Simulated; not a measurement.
# Calculated records

## CsSnI3 (model cell, started as cubic perovskite with Sn in the octahedra): phonons and vibrational spectra

Symmetry: Pm-3m, No. 221, cubic system. The conventional cell has a = 6.281 Å, b = 6.281 Å, c = 6.281 Å, α = 90.00°, β = 90.00°, γ = 90.00°. Nearest to Cs lie 12 I at 4.44 Å. Nearest to Sn lie 6 I at 3.14 Å. I has 2 Sn at 3.14 Å and 4 Cs at 4.44 Å nearest. Farther neighbours and most contacts between anions are not listed.

```xyz
5
Lattice="6.2806 0.0000 0.0000 0.0000 6.2806 0.0000 0.0000 0.0000 6.2806" Properties=species:S:1:pos:R:3 pbc="T T T"
Cs    0.0000    0.0000    0.0000
Sn    3.1403    3.1403    3.1403
I     3.1403    3.1403    0.0000
I     3.1403    0.0000    3.1403
I     0.0000    3.1403    3.1403
```

```yaml
method: DFT PBE, scalar-relativistic, plane waves, PAW; PAW set soft_1
program: unnamed code
settings: cutoff 420 eV, 12×12×12 k-mesh, fixed occupations, PAW set soft 1
cost: 1 run, 9.7 min in all on 8 threads of Arm Neoverse V2, shared host (the runs of this entry)
notes: The structure was built from a prototype and need not be the compound’s stable phase. In doubt: the program warns that the response may not be converged on this k-mesh, which bears on the force constants and all frequencies. The program’s warnings: field response mesh resolution and slots ram shed. An optical mode within 15 cm⁻¹ of zero is at the mercy of small errors in the force constants, and even its sign is uncertain. Spin-orbit coupling is left out, which can matter for the heavy elements here. The starting cell was built on a prototype and not taken from a measurement, so the phase need not exist. With the macroscopic field of the longitudinal modes the top of the zone-centre spectrum lies at 120 cm⁻¹, against 50 cm⁻¹ without it. These are harmonic frequencies at zero temperature: anharmonic shifts, linewidths and thermal expansion are left out.
space_group_within_0p01_a: Pm-3m
volume_per_atom: 49.5 Å³
gap_on_the_k_mesh: 0.472 eV
highest_optical_mode_at_the_zone_centre_no_lo_to_term: 49.7 cm⁻¹
top_of_the_zone_centre_spectrum_with_the_field: 120 cm⁻¹
lowest_optical_zone_centre_mode: 8.2 cm⁻¹
imaginary_modes_at_gamma_the_only_wavevector_solved: none
```

The structure is stable against zone-centre distortions, since no mode there is imaginary; other wavevectors were not solved, so zone-boundary instabilities are untested. Without the field, the optical modes at Γ span 8 to 50 cm⁻¹.

[Logs are printed without paths, hosts, clocks, repeated set-up lines and the standing remarks that a program may print on its own settings, such as how far it seeks lower states.]

[Hosts, paths, dates, database ids (printed as entryN), source tags and the programs' standing remarks are cut or masked in the printed files.]
